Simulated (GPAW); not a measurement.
```xyz
8
Lattice="6.609 0.000 0.000 -3.305 5.724 0.000 0.000 0.000 20.929" Properties=species:S:1:pos:R:3 subject="VBr3 monolayer: work function by functional and basis" method="GPAW, PAW setups; slab in vacuum (and 2 further levels or steps)" program="GPAW 26.7.0" settings_of_one_run="mode pw, cutoff 400 eV, PBE, k mesh (6, 6), fermi-dirac smearing, smearing width 0.05 eV, nbands 160, dipole on, probe 6.8 Å, vac 9 Å, collinear spin, starting moments 0 0 0 1 1 0 0 0 μB" cost="10 runs, 2.7 h in all on 1 thread of Arm Neoverse V1, shared host (the runs of this entry)" notes="One magnetic start was tried; another order may lie lower. The layer’s cell and atoms come from the relaxation; spin-orbit coupling and temperature are left out." work_function_both_faces="5.61 eV" dipole_along_the_normal="7.3e-4 e Å"
Br    4.140    0.000    9.000
Br   -2.070    3.586    9.000
Br    1.234    2.138    9.000
V     0.000    3.816   10.465
V     3.305    1.908   10.465
Br    2.469    0.000   11.929
Br   -1.234    2.138   11.929
Br    2.070    3.586   11.929
```

[Logs are printed without paths, hosts, clocks, repeated set-up lines and the standing remarks that a program may print on its own settings, such as how far it seeks lower states.]

[Hosts, paths, dates, database ids (printed as entryN), source tags and the programs' standing remarks are cut or masked in the printed files.]
